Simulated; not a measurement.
# Ge(100) slab, H on both faces (72 atoms): geometry optimisation

Aim: bring Ge(100) slab, H on both faces (72 atoms) to a nearby minimum of the energy and see what moves.

Calculated with an electronic-structure code; Kohn-Sham DFT, PBE, PAW (set soft_2), plane waves.

### Step 1. The structure

The cell holds 72 atoms: 36 Ge and 36 H. Its edges and angles: a = 12.002 Å, b = 12.002 Å, c = 18.010 Å, α = 90.0°, β = 90.0°, γ = 90.0°. It derives from Ge (diamond-structure). Diamond-structure Ge (a = 5.658 Å), (100) slab of 4 atomic planes, 3 x 3 surface cells, H on the broken bonds of both faces, 12 Å of vacuum; displaced by a Gaussian of 0.02 Å. Regions: slab, 36 atoms (36 Ge); hydrogen, 36 atoms (36 H). Vacuum lies along c.

Before any run, some limits are plain. Only the Γ point is sampled, in a cell whose shortest periodic width is 12 Å.

### Step 2. Single point at the start

A single point comes first, to see the forces before anything moves.

Contents of input.yaml:

```yaml
crystal:
  lattice:
    - [12.00243, 0.0, 0.0]
    - [0.0, 12.00243, 0.0]
    - [0.0, 0.0, 18.01019]
  atoms:
    - { symbol: Ge, position: [0.16692, 0.16853, 0.38065] }
    - { symbol: Ge, position: [0.0018, 0.16986, 0.46031] }
    - { symbol: Ge, position: [0.00106, 0.33303, 0.53834] }
    - { symbol: Ge, position: [0.17074, 0.0, 0.61762] }
    [... 62 atom lines left out ...]
    - { symbol: H, position: [0.83541, 0.4398, 0.66829] }
    - { symbol: H, position: [0.83729, 0.22638, 0.66918] }
    - { symbol: H, position: [0.83645, 0.72824, 0.33715] }
    - { symbol: H, position: [0.83402, 0.93544, 0.33185] }
    - { symbol: H, position: [0.83369, 0.56288, 0.66943] }
    - { symbol: H, position: [0.83465, 0.77053, 0.66685] }
kpoints:
  mp_grid: { grid: [1, 1, 1] }
hamiltonian:
  xc: pbe
scf:
  occupations: { method: fixed }
output:
  forces: true
  populations: true
  dos:
    method: { smearing: { sigma: 0.1 } }
    de: 0.1
    projected:
      site_lists:
        Ge: [Ge]
        H: [H]
        slab: [0, 1, 2, 3, 4, 5, 6, 7, 8, 9, 10, 11, 12, 13, 14, 15, 16, 17, 18, 19, 20, 21, 22, 23, 24, 25, 26, 27, 28, 29, 30, 31, 32, 33, 34, 35]
        hydrogen: [36, 37, 38, 39, 40, 41, 42, 43, 44, 45, 46, 47, 48, 49, 50, 51, 52, 53, 54, 55, 56, 57, 58, 59, 60, 61, 62, 63, 64, 65, 66, 67, 68, 69, 70, 71]
  eigenvalues: true
```

Started as:

```bash
$ dft run input.yaml --threads 4 --pin off --max-ram 8192MiB --backend cpu --events-out ev --progress --plain --runs-dir out
```

Elapsed: 34 s, on 4 threads of Arm Neoverse V1, shared host; peak memory 2.6 GiB.

The run gave:

* free energy: -155174.1193 eV
* free energy per atom: -2155.1961 eV/atom
* SCF cycles: 9
* r.m.s. force component: 0.3544 eV/Å
* longest force: 1.298 eV/Å
* Fermi energy: -0.5381 eV
* gap (highest filled to lowest empty level): 1.691 eV
* spilling of the projection: 0.003104

The r.m.s. force component of 0.35 eV/Å sets the starting point.

Length of the force by element:

| element | coordination | atoms | mean length of the force (eV/Å) | spread | least | most |
| --- | --- | --- | --- | --- | --- | --- |
| Ge | all | 36 | 0.665 | 0.274 | 0.227 | 1.30 |
| H | all | 36 | 0.436 | 0.214 | 0.173 | 0.916 |

### Step 3. Relaxation

The atoms are relaxed in the fixed cell, aiming at the force tolerance of the input.

input.yaml, the sections that differ from step 2:

```yaml
output:
  forces: true
relax:
  f_tol: 0.05
  max_steps: 162
# crystal, kpoints, hamiltonian, scf: as in step 2
```

Run time: 5.8 min. Hardware: 4 threads; peak memory 2.5 GiB.

Step by step (22 of 23):

| step | energy less that of the first step (eV) | largest force component (eV/Å) |
| --- | --- | --- |
| 1 | 0.0000 | 1.0631 |
| 2 | -0.6660 | 0.3237 |
| 3 | -0.8725 | 0.1862 |
| 4 | -1.0728 | 0.3337 |
| 5 | -1.2339 | 0.3998 |
| 6 | -1.5802 | 0.2722 |
| 7 | -1.7389 | 0.2562 |
| 8 | -1.9006 | 0.1171 |
| 9 | -2.0744 | 0.2338 |
| 10 | -2.2744 | 0.3347 |
| 11 | -2.4428 | 0.3192 |
| 13 | -2.7666 | 0.0644 |
| 14 | -2.8339 | 0.0789 |
| 15 | -2.8744 | 0.1757 |
| 16 | -2.8921 | 0.3333 |
| 17 | -2.9091 | 0.2677 |
| 18 | -2.9304 | 0.0185 |
| 19 | -2.9304 | 0.0188 |
| 20 | -2.9382 | 0.0672 |
| 21 | -2.9402 | 0.0692 |
| 22 | -2.9440 | 0.0379 |
| 23 | -2.9440 | 0.0379 |

The atoms that moved most (Å):

| atom | dx | dy | dz | length |
| --- | --- | --- | --- | --- |
| H39 | 0.033 | -0.143 | -1.031 | 1.042 |
| H41 | -0.040 | -0.153 | 0.986 | 0.999 |
| H37 | 0.009 | -0.117 | 0.955 | 0.962 |
| H44 | 0.012 | -0.182 | -0.929 | 0.947 |
| H46 | 0.016 | -0.123 | 0.908 | 0.917 |
| H48 | 0.006 | -0.098 | -0.910 | 0.915 |
| H38 | -0.034 | -0.590 | -0.418 | 0.724 |
| H40 | -0.009 | -0.598 | 0.403 | 0.721 |

The relaxation changed the energy by -40.9 meV/atom, and atoms moved by 0.59 Å r.m.s., 1.0 Å at most.

### Step 4. Distances and neighbours after relaxation

Bonds before and after, by the cutoffs listed below:

```csv
pair,bonds before,bonds after,mean before (Å),mean after (Å),spread before (Å),spread after (Å)
Ge-Ge,54,54,2.451,2.470,0.028,0.007
Ge-H,36,36,1.533,1.546,0.027,0.003
```

Normalised to the volume that the atoms fill. g(r), total and by pair (bins of 0.2 Å):

| r (Å) | total | Ge-Ge | Ge-H | H-H |
| --- | --- | --- | --- | --- |
| 1.50 | 3.00 | 0.00 | 6.00 | 0.00 |
| 1.70 | 0.00 | 0.00 | 0.00 | 0.00 |
| 1.90 | 0.00 | 0.00 | 0.00 | 0.00 |
| 2.10 | 0.52 | 0.00 | 0.00 | 2.09 |
| 2.30 | 0.21 | 0.00 | 0.00 | 0.83 |
| 2.50 | 2.49 | 6.90 | 0.39 | 2.29 |
| 2.70 | 0.00 | 0.00 | 0.00 | 0.00 |
| 2.90 | 0.34 | 0.00 | 0.40 | 0.56 |
| 3.10 | 0.78 | 0.00 | 1.57 | 0.00 |
| 3.30 | 0.70 | 0.00 | 1.39 | 0.00 |
| 3.50 | 0.85 | 0.00 | 1.52 | 0.37 |
| 3.70 | 0.97 | 2.04 | 0.73 | 0.35 |
| 3.90 | 1.04 | 1.29 | 0.73 | 1.40 |
| 4.10 | 1.34 | 3.36 | 0.28 | 1.43 |
| 4.30 | 1.19 | 2.67 | 0.81 | 0.47 |
| 4.50 | 0.26 | 0.04 | 0.11 | 0.77 |
| 4.70 | 0.83 | 0.71 | 0.96 | 0.68 |
| 4.90 | 0.52 | 0.54 | 0.59 | 0.36 |
| 5.10 | 0.93 | 0.72 | 1.23 | 0.54 |
| 5.30 | 0.89 | 0.68 | 1.19 | 0.50 |
| 5.50 | 0.62 | 0.33 | 0.90 | 0.34 |
| 5.70 | 0.43 | 0.62 | 0.44 | 0.21 |
| 5.90 | 0.46 | 0.34 | 0.51 | 0.47 |
| 6.10 | 0.78 | 1.50 | 0.46 | 0.71 |
| 6.30 | 0.71 | 0.73 | 0.69 | 0.73 |
| 6.50 | 0.58 | 0.65 | 0.65 | 0.37 |
| 6.70 | 0.62 | 0.42 | 0.72 | 0.63 |
| 6.90 | 0.82 | 0.67 | 1.00 | 0.62 |

Bonds by pair of elements; cutoffs follow the first minimum of g(r), held within bounds set by covalent radii, and pairs that aren't listed don't count as bonded:

```
pair A-B  cutoff (Å)  bonds  mean length (Å)  spread (Å)  shortest (Å)  B about A  A about B
   Ge-Ge        2.88     54             2.47       0.007          2.46          3          3
    Ge-H        1.94     36             1.55       0.003          1.54          1          1
```

How many atoms have how many bonded neighbours:

```
element  mean   1   4
     Ge     4   0  36
      H     1  36   0
```

Bond angles (no mean is given where the spread exceeds 20°):

```
   angle  count  mean (°)  spread (°)
Ge-Ge-Ge    126       109         9.1
 Ge-Ge-H     72       109           6
  H-Ge-H     18       106         0.2
```

With the cutoffs above, all Ge atoms have 4 and all H atoms have 1 bonded neighbour. The Ge-Ge-Ge angle averages 109° with a spread of 9°.

### Step 5. Single point at the relaxed geometry

The electronic structure is read at the final geometry, in a run of its own.

Contents of input.yaml:

```yaml
crystal:
  lattice:
    - [12.00243, 0.0, 0.0]
    - [0.0, 12.00243, 0.0]
    - [0.0, 0.0, 18.01019]
  atoms:
    - { symbol: Ge, position: [0.16647, 0.18006, 0.39196] }
    - { symbol: Ge, position: [0.99212, 0.2182, 0.45948] }
    - { symbol: Ge, position: [0.99087, 0.3844, 0.54027] }
    - { symbol: Ge, position: [0.16813, 0.01304, 0.60763] }
    [... 62 atom lines left out ...]
    - { symbol: H, position: [0.78811, 0.41493, 0.67418] }
    - { symbol: H, position: [0.8765, 0.2303, 0.66192] }
    - { symbol: H, position: [0.88539, 0.72115, 0.34419] }
    - { symbol: H, position: [0.79615, 0.90326, 0.32114] }
    - { symbol: H, position: [0.88069, 0.56291, 0.66081] }
    - { symbol: H, position: [0.79049, 0.7462, 0.67463] }
kpoints:
  mp_grid: { grid: [1, 1, 1] }
hamiltonian:
  xc: pbe
scf:
  occupations: { method: fixed }
output:
  forces: true
  populations: intrinsic
  dos:
    method: { smearing: { sigma: 0.08 } }
    de: 0.1
    projected:
      site_lists:
        Ge: [Ge]
        H: [H]
        slab: [0, 1, 2, 3, 4, 5, 6, 7, 8, 9, 10, 11, 12, 13, 14, 15, 16, 17, 18, 19, 20, 21, 22, 23, 24, 25, 26, 27, 28, 29, 30, 31, 32, 33, 34, 35]
        hydrogen: [36, 37, 38, 39, 40, 41, 42, 43, 44, 45, 46, 47, 48, 49, 50, 51, 52, 53, 54, 55, 56, 57, 58, 59, 60, 61, 62, 63, 64, 65, 66, 67, 68, 69, 70, 71]
  eigenvalues: true
  write_density: true
  write_potential: true
  volumetric_format: npy
  elf: true
```

Run time: 38 s. Hardware: 4 threads; peak memory 2.6 GiB.

The program notes that the exchange-correlation potential is rough where the density is thin.

Read from the output:

```yaml
free_energy: -155177.0633 eV
free_energy_per_atom: -2155.2370 eV/atom
scf_cycles: 10
r_m_s_force_component: 0.01249 eV/Å
longest_force: 0.04108 eV/Å
fermi_energy: -0.809 eV
spacing_of_highest_filled_and_lowest_empty_level: 1.738 eV
potential_in_mid_vacuum_over_the_fermi_level: 5.062 eV
potential_4p5_a_over_the_upper_face: 5.061 eV
potential_4p5_a_under_the_lower_face: 5.062 eV
```

Intrinsic-atomic-orbital charges by element:

```
element  coordination  atoms  mean charge (e)  spread    least     most
     Ge           all     36           0.0564  0.0741  -0.0234    0.138
      H           all     36          -0.0564  0.0141  -0.0875  -0.0422
```

By region:

```
  region  atoms  mean length of the force (eV/Å)  net charge (e)
    slab     36                            0.019            2.03
hydrogen     36                            0.019           -2.03
```

Density of states as counts of states in windows of 1 eV (from the Fermi level), total and the larger projections:

```csv
from (eV),to (eV),total,slab,Ge p,Ge s,H s,hydrogen
-10,-9,18.0,15.1,3.3,11.8,2.7,2.7
-9,-8,12.0,9.6,2.1,7.5,2.4,2.4
-8,-7,10.1,8.1,2.3,5.8,1.9,1.9
-7,-6,11.9,10.1,3.9,6.2,1.7,1.7
-6,-5,8.0,6.8,3.5,3.3,1.1,1.1
-5,-4,11.1,6.5,5.3,1.2,4.4,4.4
-4,-3,23.2,14.5,13.7,0.8,8.4,8.4
-3,-2,26.8,19.2,18.4,0.8,7.4,7.4
-2,-1,28.4,23.4,22.5,0.8,4.8,4.8
-1,0,18.9,17.0,16.6,0.4,1.7,1.7
0,1,1.6,1.6,1.6,0.0,0.0,0.0
1,2,5.4,4.9,2.9,2.0,0.3,0.3
2,3,16.3,14.3,8.7,5.6,1.1,1.1
3,4,34.3,24.6,18.4,6.2,5.3,5.3
4,5,22.8,13.1,11.6,1.5,3.1,3.1
```

The curve was stored every 0.10 eV, coarse against its broadening of 0.08 eV, so these counts are rough.

With fixed occupations the program's Fermi level is the highest filled level; weight inside the gap is the broadening of levels at its edges.

Between -24 and -10 eV lie 370 more states.

The levels nearest the highest filled one (over half full), pooled over k-points and spins:

```
level less the highest filled one (eV)  occupation
                                -0.699           2
                                -0.545           2
                                -0.428           2
                                -0.342           2
                                -0.342           2
                                     0           2
                                  1.74           0
                                  1.74           0
                                  1.94           0
                                  2.02           0
                                  2.15           0
                                  2.15           0
```

Planar average of the electrostatic potential energy along the normal, with the Fermi level as zero, after a running mean with a triangular window 4 Å wide at its base:

```csv
height (Å),potential energy (eV)
0.0,5.06
0.6,5.06
1.0,5.06
1.6,5.06
2.0,5.06
2.6,5.06
3.0,5.05
3.6,4.98
4.0,4.80
4.6,4.24
5.0,3.46
5.6,1.94
6.2,0.14
6.6,-1.17
7.2,-2.45
7.6,-2.97
8.2,-3.28
8.6,-3.27
9.2,-3.25
9.7,-3.29
10.2,-3.09
10.7,-2.66
11.2,-1.57
11.7,-0.33
12.2,1.48
12.8,3.10
13.3,4.00
13.8,4.70
14.3,4.94
14.8,5.04
15.3,5.06
15.8,5.06
16.3,5.06
16.9,5.06
17.3,5.06
17.9,5.06
```

Mean intrinsic-atomic-orbital charges: Ge +0.06, H -0.06 e. Charges this small depend on the projection, at times even in sign. By these charges the region 'slab' has given 2.0 e to 'hydrogen'; where the regions aren't neutral units, this includes their ionic charge. The largest share in the top eV of filled states is Ge p (89 % of the projected weight), and in the lowest eV of empty states Ge p (53 % of the projected weight). The potential stands 5.06 eV above the highest filled level over the upper face and 5.06 eV under the lower one, a reading of the ionisation potential at this level on the run's k-points.

### Step 6. Results

```json
{
  "energy change in the relaxation": "-40.89 meV/atom",
  "r.m.s. displacement": "0.587 Å",
  "largest displacement": "1.042 Å",
  "free energy per atom": "-2155.2370 eV/atom",
  "r.m.s. force component": "0.01249 eV/Å",
  "gap (highest filled to lowest empty level)": "1.738 eV",
  "potential in mid-vacuum, over the Fermi level": "5.062 eV",
  "wall time of the 3 DFT runs": "7 min"
}
```

In words: Relaxation lowers the energy by 40.9 meV/atom and moves atoms by 0.59 Å r.m.s.; the r.m.s. force component goes from 0.35 to 0.012 eV/Å, and the gap from 1.69 to 1.74 eV. By the final cutoffs no bond was broken or made. First to last step the energy falls by 2.944 eV; the largest move, 1.04 Å, is that of H39. The Ge-Ge bonds change most in mean length: from 2.451 Å (spread 0.028) to 2.470 Å (spread 0.007). With the cutoffs above, all Ge atoms have 4 and all H atoms have 1 bonded neighbour. Between filled and empty levels lie 1.74 eV at Γ alone; the mesh holds the band edges only if they fold onto it, so the gap at this level can be narrower or closed, and states at the surface or the caps may set it. The potential stands 5.06 eV above the highest filled level over the upper face and 5.06 eV under the lower one, a reading of the ionisation potential at this level on the run's k-points.

[Logs are printed without paths, hosts, clocks, repeated set-up lines and the standing remarks that a program may print on its own settings, such as how far it seeks lower states.]

[Hosts, paths, dates, database ids (printed as entryN), source tags and the programs' standing remarks are cut or masked in the printed files.]
